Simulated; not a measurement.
**One crystal, many levels of theory: AlGa5Sb6 (zincblende [001] superlattice)**

Wanted: a ladder of band gaps for AlGa5Sb6 (zincblende [001] superlattice), from density functionals to G0W0.

Main program and level: unnamed code; density functionals, hybrids and G0W0, plane waves, PAW.

## Step 1: The starting structure

The cell holds 12 atoms: 5 Ga, 6 Sb and 1 Al. Cell: a = 4.291 Å, b = 4.291 Å, c = 18.115 Å, α = 90.0°, β = 90.0°, γ = 90.0°. It derives from GaSb. Regions: GaSb, 10 atoms (5 Ga and 5 Sb); AlSb, 2 atoms (1 Al and 1 Sb). The structure's axis is c.

The structure was relaxed with LDA. The runs that relaxed it are not among those shown. Spin-orbit coupling is left out unless a step names it.

The logs state that the PAW files were generated under PBE.

## Step 2: LDA on the 6×6×2 mesh

Levels along a band path and on the mesh show where this functional puts the band edges.

This step: DFT, LDA, plane waves, PAW; PAW set soft_1.

input.yaml

```yaml
crystal:
  lattice:
    - [4.290833383, 0.0, 0.0]
    - [0.0, 4.2910209117, 0.0]
    - [0.0, 0.0, 18.1153726145]
  atoms:
    - { symbol: Ga, position: [0.0, 0.0, 0.0427845421] }
    - { symbol: Sb, position: [0.5, 0.0, 0.1257917858] }
    - { symbol: Ga, position: [0.5, 0.5, 0.2087983461] }
    - { symbol: Sb, position: [0.0, 0.5, 0.2918598462] }
    - { symbol: Ga, position: [0.0, 0.0, 0.3749094363] }
    - { symbol: Sb, position: [0.5, 0.0, 0.4579637577] }
    - { symbol: Ga, position: [0.5, 0.5, 0.5410207173] }
    - { symbol: Sb, position: [0.0, 0.5, 0.6240313952] }
    - { symbol: Ga, position: [0.0, 0.0, 0.7070315066] }
    - { symbol: Sb, position: [0.5, 0.0, 0.7903505144] }
    - { symbol: Al, position: [0.5, 0.5, 0.8749023139] }
    - { symbol: Sb, position: [0.0, 0.5, 0.9594659207] }
kpoints:
  mp_grid: { grid: [6, 6, 2] }
  band_path:
    path:
      - [[0.0, 0.0, 0.0], [0.5, 0.0, 0.0], [0.5, 0.5, 0.0], [0.0, 0.5, 0.0], [0.0, 0.0, 0.0], [0.0, 0.0, 0.5], [0.5, 0.0, 0.5], [0.5, 0.5, 0.5], [0.0, 0.5, 0.5], [0.0, 0.0, 0.5]]
      - [[0.5, 0.0, 0.0], [0.5, 0.0, 0.5]]
      - [[0.0, 0.5, 0.0], [0.0, 0.5, 0.5]]
      - [[0.5, 0.5, 0.0], [0.5, 0.5, 0.5]]
    npoints: 10
hamiltonian:
  xc: lda
  pseudopotentials: { kind: paw, paw: { folder: soft_1 }, xc_functional: pbe }
scf:
  occupations: { method: fermi_dirac, width: 0.02 }
  n_extra_bands: 8
output:
  eigenvalues: true
  write_density: true
  write_potential: true
  elf: true
  volumetric_format: npy
```

On the command line:

```console
dft run input.yaml --threads 3 --pin off --max-ram 92160MiB --backend cuda --events-out ev --progress --plain --runs-dir out --devices 1 --max-vram 13GiB
```

Numbers of over 12 decimals in the logs are rounded to 6 here.

The log of the run:

```text
Warning: 4 symmetry operations that the atoms keep within the bar at which the run's group was sought (crystal.symmetry.tolerance 1.0e-5, or twice it) were not taken beside the 4 unitary ones that the detection took (of a slab, those that keep its plane). If the more symmetric cell is meant, write the vectors of crystal.lattice to more decimals, or, with the positions in fractional coordinates, give it by lengths and [...]
scf.n_extra_bands = 8 over 79 filled bands (N_el = 158.0): the run solves 87 bands
GPUs: using 1 of 1 available (devices: 1).
Engine: dft, x86_64-unknown-linux-gnu
Pseudopotentials: kind: paw
Pseudopotential: Ga, paw, valence charge 13, recommended cutoff 420 eV (normal), soft_1/Ga.paw
Pseudopotential: Sb, paw, valence charge 15, recommended cutoff 420 eV (normal), soft_1/Sb.paw
Pseudopotential: Al, paw, valence charge 3, recommended cutoff 420 eV (normal), soft_1/Al.paw
Functional definition: SPW92
  exchange = slater_x
  correlation = pw_c
device memory: the entry about to start is reckoned to put 6.5 GiB on a device that reports 34.3 GiB free (of which the cap on the GPU budget leaves the run 13.0 GiB)
GPU FFT provider: cuFFT
GPU libraries: cuBLAS 13.8.2, cuFFT 12.4.0, cuSOLVER 12.3.4
Crystal: 12 atoms, lattice volume = 333.541 Å³
Basis set: ecut = 420 eV, 6493 PW (Γ)
Bands: 87, of which v1, the nominal top of the filled ones, is band 79 counted from 1 (78 counted from 0)
Symmetry: 4 space group operations
Space group: Pmm2 (ITA 25), of the structure as read, at distance tolerance 6.9e-5 Å
k-points: 32 of 72
Non-local potential: Ga, projectors of the file, l = 0: 2, l = 1: 2, l = 2: 3, l = 3: 1
Non-local potential: Sb, projectors of the file, l = 0: 2, l = 1: 2, l = 2: 2, l = 3: 1
Non-local potential: Al, projectors of the file, l = 0: 2, l = 1: 2, l = 2: 1
PAW form: soft (Blöchl's): semilocal exchange-correlation on the pseudo side does not see the compensation charge
PAW frozen core: Ga, regenerated for the run's functional, and the local potential with it (the file was generated under x = pbe(κ = 0.804, μ = 0.219515), c = pbe(β = 0.066725))
PAW frozen core: Sb, regenerated for the run's functional, and the local potential with it (the file was generated under x = pbe(κ = 0.804, μ = 0.219515), c = pbe(β = 0.066725))
PAW frozen core: Al, regenerated for the run's functional, and the local potential with it (the file was generated under x = pbe(κ = 0.804, μ = 0.219515), c = pbe(β = 0.066725))
PAW one-centre angular grid: Ga, 590 points (default); XC on 64 Gauss nodes
PAW one-centre angular grid: Sb, 590 points (default); XC on 64 Gauss nodes
PAW one-centre angular grid: Al, 110 points (default); XC on 64 Gauss nodes
Initial density: superposition of atomic densities (chi_scale 0.1, normalization cell, long waves kept (reshape's long-wave potential 0.02 eV rms))
Initial wavefunctions: pseudopotential atomic-orbital guess
GPU buffer pool allocated for 112500 grid points (all kernels)
GPU transforms: local potential and band sums: pruned to the plane-wave sphere, on 30×30×125
Functional: x = slater, c = lda
SCF iter   1: F=—  HF=-57065.390212 eV  |F-HF|=—  |Δ(HF+E_count)|=         —  Δρ=3.18e-2  dr2=2.79e0  ethr=3.10e-3  ⟨swp⟩=6.2  Hψ=10475  notcnv=0
preconditioner: auto → Resta (q_TF=auto, 2.409 Å⁻¹)  ε∞=3.6  [insulator: Δε(μ)=0.215 eV  Ē_g=12.509 eV  σ=0.020 eV  W_gap=0.99  n_scr=84 (ndim 8)  ℏωp=20.1 eV  f_vac=0.001  D(μ)=0.02/eV (n_scr^D=0)  ε∞_Penn≈3.6]
SCF iter   2: F=—  HF=-57064.856807 eV  |F-HF|=—  |Δ(HF+E_count)|=   5.33e-1  Δρ=1.81e-2  dr2=9.76e-1  ethr=1.76e-3  ⟨swp⟩=2.0  Hψ=3566  notcnv=0  defer=81
SCF iter   3: F=—  HF=-57064.587593 eV  |F-HF|=—  |Δ(HF+E_count)|=   2.69e-1  Δρ=1.84e-3  dr2=1.86e-2  ethr=6.17e-4  ⟨swp⟩=2.3  Hψ=3666  notcnv=0  defer=81
SCF iter   4: F=—  HF=-57064.588151 eV  |F-HF|=—  |Δ(HF+E_count)|=   5.59e-4  Δρ=1.50e-3  dr2=5.38e-3  ethr=1.18e-5  ⟨swp⟩=2.9  Hψ=5950  notcnv=0  defer=81
SCF iter   5: F=—  HF=-57064.587650 eV  |F-HF|=—  |Δ(HF+E_count)|=   5.01e-4  Δρ=4.20e-4  dr2=9.25e-4  ethr=3.40e-6  ⟨swp⟩=2.0  Hψ=4440  notcnv=0  defer=81
SCF iter   6: F=—  HF=-57064.586268 eV  |F-HF|=—  |Δ(HF+E_count)|=   1.38e-3  Δρ=1.22e-4  dr2=6.58e-5  ethr=5.85e-7  ⟨swp⟩=2.0  Hψ=4271  notcnv=0  defer=81
SCF iter   7: F=—  HF=-57064.587070 eV  |F-HF|=—  |Δ(HF+E_count)|=   8.03e-4  Δρ=3.76e-5  dr2=1.21e-5  ethr=4.16e-8  ⟨swp⟩=2.0  Hψ=4342  notcnv=0  defer=81
SCF iter   8: F=—  HF=-57064.587072 eV  |F-HF|=—  |Δ(HF+E_count)|=   1.61e-6  Δρ=1.50e-5  dr2=6.75e-6  ethr=7.64e-9  ⟨swp⟩=2.0  Hψ=4280  notcnv=0  defer=81
SCF iter   9: F=—  HF=-57064.587072 eV  |F-HF|=—  |Δ(HF+E_count)|=   2.55e-7  Δρ=8.73e-6  dr2=8.42e-7  ethr=4.27e-9  ⟨swp⟩=2.0  Hψ=2944  notcnv=0  defer=81
SCF iter  10: F=-57064.587071 eV  HF=-57064.587072 eV  |F-HF|=5.96e-8  |Δ(HF+E_count)|=   1.50e-7  Δρ=2.42e-6  dr2=8.57e-8  ethr=6.33e-11  ⟨swp⟩=8.4  Hψ=9870  notcnv=0
SCF 1 converged in 10 iterations: F = -57064.587071 eV  dr2 = 8.57e-8
[...]
device memory: the entry about to start is reckoned to put 5.5 GiB on a device that reports 34.1 GiB free (of which the cap on the GPU budget leaves the run 13.0 GiB)
NSCF: frozen V_eff on 124 k-points
SCF converged after 10 iterations
Free energy (F): -57064.587071 eV
Harris-Foulkes:  -57064.587072 eV  (|F-HF|=5.96e-8)
Internal energy: -57064.587047 eV  (E = F + TS)
E sigma→0 (E₀):  -57064.587059 eV
Entropy (-TS):   -0.000024 eV (-0.002 meV/atom)
Fermi energy:    7.802300 eV
--- Per-component energies (eV) ---
  E_band       = -1499.392061
  E_kinetic    = 1576.799168
  E_local      = -20024.128320  (includes V_loc(G=0)·N_el)
  E_nonlocal   = 1922.487970
  E_hartree    = 10054.794693
  E_xc         = -942.490139
  E_vxc        = -857.626180  (∫ρ·V_xc dr)
  E_paw        = -36402.564097  (= ΣΔE_a)
  E_vpaw       = -4226.525352  (= ΣTr[D̂ρ^β])
  E_aug_tail   = -0.000384  (compensation charges beyond the density's cutoff)
  E_ewald      = -13261.536926
  E_core_change = 12.050989  (= ΣΔE_core)
  E_smearing   = -0.000024  (= −TS)
  E_closure    = -0.000000  (closes the sum)
  Σ components = -57064.587071   (vs F -57064.587071, Δ=0.00e0)
--- Band table (eV; the first three rows and the last of 32) ---
  k-point 0: bands = [... 75 lower, 6.6545, 7.6574, 7.6579, 7.6724, 7.9188, 8.4982, 8.5032, 8.6863, ... 4 higher]
  k-point 1: bands = [... 75 lower, 7.2483, 7.2488, 7.3477, 7.3481, 8.4015, 8.4861, 8.7844, 8.8920, ... 4 higher]
  k-point 2: bands = [... 75 lower, 6.7092, 6.7407, 6.9567, 7.5327, 8.7789, 9.0540, 9.1032, 9.1693, ... 4 higher]
  k-point 31: bands = [... 75 lower, 4.8695, 4.8695, 4.8970, 4.8971, 8.9134, 9.0715, 9.0834, 9.1738, ... 4 higher]
```

Elapsed: 29 s, on 1 × NVIDIA H100 80GB HBM3 (shared by 6 runs) with 3 threads of AMD EPYC 7R13 (Zen 3), shared host; peak memory 1.3 GiB; 68 s of CPU time.

Reading the cycles: dr2 is the Hartree energy of the density residual (eV), the measure of convergence; HF is the Harris–Foulkes estimate of the energy, which meets the free energy F at convergence.

Numbers from this step:

* filled bands: 79
* gap: 0.2464 eV
* valence top at: Γ
* conduction bottom at: Γ
* least direct gap: 0.2464 eV

Over mesh and path the gap is 0.246 eV, direct, at k = Γ. The program's warnings for this run: near symmetry operations not taken.

## Step 3: LDA+SOC on the 6×6×2 mesh

This run has two-component orbitals with spin-orbit coupling.

This step: DFT, LDA with spin-orbit coupling, plane waves, PAW; PAW set soft_1.

Changes to input.yaml since step 2:

```diff
@@ -22,18 +22,21 @@
     path:
-      - [[0.0, 0.0, 0.0], [0.5, 0.0, 0.0], [0.5, 0.5, 0.0], [0.0, 0.5, 0.0], [0.0, 0.0, 0.0], [0.0, 0.0, 0.5], [0.5, 0.0, 0.5], [0.5, 0.5, 0.5], [0.0, 0.5, 0.5], [0.0, 0.0, 0.5]]
-      - [[0.5, 0.0, 0.0], [0.5, 0.0, 0.5]]
-      - [[0.0, 0.5, 0.0], [0.0, 0.5, 0.5]]
-      - [[0.5, 0.5, 0.0], [0.5, 0.5, 0.5]]
-    npoints: 10
+      - [0.0, 0.0, 0.0]
+      - [0.5, 0.0, 0.0]
+      - [0.5, 0.5, 0.0]
+      - [0.0, 0.5, 0.0]
+      - [0.0, 0.0, 0.5]
+      - [0.5, 0.0, 0.5]
+      - [0.5, 0.5, 0.5]
+      - [0.0, 0.5, 0.5]
+    npoints: 1
 hamiltonian:
   xc: lda
-  pseudopotentials: { kind: paw, paw: { folder: soft_1 }, xc_functional: pbe }
+  pseudopotentials: { kind: paw_fr, paw: { folder: soft_1 }, xc_functional: pbe }
 scf:
   occupations: { method: fermi_dirac, width: 0.02 }
-  n_extra_bands: 8
+  n_extra_bands: 16
+magnetization:
+  noncollinear: true
+  spin_orbit: true
 output:
   eigenvalues: true
-  write_density: true
-  write_potential: true
-  elf: true
-  volumetric_format: npy
```

The log of the run:

```text
[...]
GPUs: using 1 of 1 available (devices: 1).
[...]
non-collinear run that drives no moment, with spin-orbit: no starting moment large enough to seed its density (crystal.atoms[].spin), no starting occupations that ask for one, no magnetisation constraint and no magnetic field, so the semilocal B_xc is pinned to zero
[...]
GPU FFT provider: cuFFT
GPU libraries: cuBLAS 13.8.2, cuFFT 12.4.0, cuSOLVER 12.3.4
Crystal: 12 atoms, lattice volume = 333.541 Å³
Basis set: ecut = 420 eV, 6493 PW (Γ)
Bands: 174, of which v1, the nominal top of the filled ones, is band 158 counted from 1 (157 counted from 0)
Symmetry: 4 space group operations + 4 with time reversal
[...]
k-points: 32 of 72
Projection manifold: j_resolved (fully-relativistic pseudo-atomic orbitals)
[...]
GPU buffer pool allocated for 112500 grid points (all kernels)
[...]
site 7: m = (+0.0000, +0.0000, +0.0000) μB, |m| = 0.0000 μB  (R = 1.08 Å)
  site 8: m = (+0.0000, +0.0000, +0.0000) μB, |m| = 0.0000 μB  (R = 1.08 Å)
  site 9: m = (+0.0000, +0.0000, +0.0000) μB, |m| = 0.0000 μB  (R = 1.08 Å)
  site 10: m = (+0.0000, +0.0000, +0.0000) μB, |m| = 0.0000 μB  (R = 1.09 Å)
  site 11: m = (+0.0000, +0.0000, +0.0000) μB, |m| = 0.0000 μB  (R = 1.08 Å)
Free energy (F): -57078.832390 eV
[...]
Internal energy: -57078.831412 eV  (E = F + TS)
E sigma→0 (E₀):  -57078.831901 eV
Entropy (-TS):   -0.000978 eV (-0.082 meV/atom)
Fermi energy:    7.920867 eV
[...]
--- Band table (eV; the first three rows and the last of 32) ---
  k-point 0: bands = [... 154 lower, 7.8911, 7.8911, 7.8988, 7.8988, 7.9266, 7.9266, 8.4992, 8.4992, ... 12 higher]
  k-point 1: bands = [... 154 lower, 7.4426, 7.4426, 7.5478, 7.5478, 8.4023, 8.4023, 8.4888, 8.4888, ... 12 higher]
  k-point 2: bands = [... 154 lower, 6.8985, 7.0093, 7.5504, 7.6092, 8.7669, 8.7857, 9.0242, 9.0246, ... 12 higher]
  k-point 31: bands = [... 154 lower, 4.9739, 4.9739, 4.9949, 4.9949, 8.8859, 8.8859, 9.0470, 9.0470, ... 12 higher]
[key lines of the parts left out:]
SCF converged after 13 iterations
Magnetization: |M| = 0.0000 μB,  M = (+0.0000, +0.0000, +0.0000) μB
```

It took 21 s on 1 × NVIDIA H100 80GB HBM3 (shared by 6 runs) with 3 threads; peak memory 1.3 GiB.

Numbers from this step:

| Quantity | Value |
| --- | --- |
| gap | 0.02780 eV |
| valence top at | Γ |
| conduction bottom at | Γ |
| least direct gap | 0.02780 eV |

Over mesh and listed points the gap is 0.028 eV, direct, at k = Γ. A gap this narrow can be one between bands that have crossed; their order was not checked. It is no wider than five times the smearing of 0.02 eV. LDA+SOC against LDA: 0.028 − 0.246 = −0.218 eV, with the same mesh, set of files (read in its fully relativistic form for the spin-orbit run) and cutoff, and both edges at the same k points. The spin-orbit run sees mesh and listed points alone, so its gap is an upper bound: the coupling can move an edge off these points, the more so as this crystal has no centre of inversion, and the change over the zone, its sign included where it is small, is not known. The order of the bands was not checked, so with a gap cut this far they may have crossed. The program's warnings for this run: near symmetry operations not taken.

## Step 4: HSE06 on the 4×4×2 mesh

HSE06 mixes in a quarter of exact exchange at short range.

This step: DFT, HSE06, plane waves, PAW; PAW set soft_1.

Changes to input.yaml since step 3:

```diff
@@ -19,3 +19,3 @@
 kpoints:
-  mp_grid: { grid: [6, 6, 2] }
+  mp_grid: { grid: [4, 4, 2] }
   band_path:
@@ -32,10 +32,7 @@
 hamiltonian:
-  xc: lda
-  pseudopotentials: { kind: paw_fr, paw: { folder: soft_1 }, xc_functional: pbe }
+  xc: hse06
+  pseudopotentials: { kind: paw, paw: { folder: soft_1 } }
 scf:
-  occupations: { method: fermi_dirac, width: 0.02 }
-  n_extra_bands: 16
-magnetization:
-  noncollinear: true
-  spin_orbit: true
+  occupations: { method: fixed }
+  n_extra_bands: 8
 output:
```

The log of the run:

```text
[...]
GPUs: using 1 of 1 available (devices: 1).
[...]
davidson cushion auto → on  (no smearing: the cushion is to keep the highest requested band from converging to the state above it; pin scf.eigensolver.cushion to override)
[...]
GPU FFT provider: cuFFT
GPU libraries: cuBLAS 13.8.2, cuFFT 12.4.0, cuSOLVER 12.3.4
Crystal: 12 atoms, lattice volume = 333.541 Å³
Basis set: ecut = 420 eV, 6493 PW (Γ)
[...]
E sigma→0 (E₀):  -58390.608567 eV
Fermi energy:    7.668879 eV
[...]
--- Band table (eV; the first three rows and the last of 18) ---
  k-point 0: bands = [... 75 lower, 6.5474, 7.6197, 7.6201, 7.6689, 8.8685, 9.0738, 9.0896, 9.3065, ... 4 higher]
  k-point 1: bands = [... 75 lower, 7.1897, 7.1902, 7.2981, 7.2986, 8.9755, 9.0561, 9.4017, 9.5061, ... 4 higher]
  k-point 2: bands = [... 75 lower, 6.6221, 6.7573, 6.7870, 7.2967, 9.3196, 9.4868, 9.6502, 9.9597, ... 4 higher]
  k-point 17: bands = [... 75 lower, 4.6121, 4.6121, 4.6342, 4.6343, 9.5129, 9.6742, 9.6853, 9.7542, ... 4 higher]
[key lines of the parts left out:]
Free energy (F): -58390.608567 eV
```

Wall time 1.9 min (1 × NVIDIA H100 80GB HBM3 (shared by 6 runs) with 3 threads); peak memory 2.1 GiB.

Numbers from this step:

| Property | Result |
| --- | --- |
| gap | 1.101 eV |
| valence top at | Γ |
| conduction bottom at | U |
| least direct gap | 1.200 eV |
| exact-exchange fraction | 0.25 |

Over mesh and listed points the gap is 1.101 eV, from k = Γ to k = (0.500, 0.000, 0.500). The least direct gap found is 1.200 eV, at k = Γ. HSE06 against LDA: 1.101 − 0.246 = +0.855 eV. The runs also differ in mesh (6×6×2 and 4×4×2) and occupations, and the conduction bottom lies at another k point, so how much of this comes from the functional alone is not known. The program's warnings for this run: near symmetry operations not taken.

(Continued in part 2 of 2.)

[Paths, hosts, dates, memory and timing lines, banners, echoed tables and standing remarks are left out of the program output.]

[Logs are printed without paths, hosts, clocks, repeated set-up lines and the standing remarks that a program may print on its own settings, such as how far it seeks lower states.]

[Runs of the session that timed out or met a known fault of the program may be left out.]

[Cells called generated may have been cut or substituted from an entry of the Crystallography Open Database or the Materials Project.]

[Hosts, paths, dates, database ids (printed as entryN), source tags and the programs' standing remarks are cut or masked in the printed files.]

[Where an RPA ε∞ is given, it is that of the G0W0 mesh and is not shown converged in it. Names of k-points follow the symmetry that the program found, which can be lower than the space group named. Band edges on a path are those of the sampled points; other points can move an edge, and change direct to indirect where valleys lie close.]

[Hybrid gaps are those of their k-mesh and are not shown converged in it.]
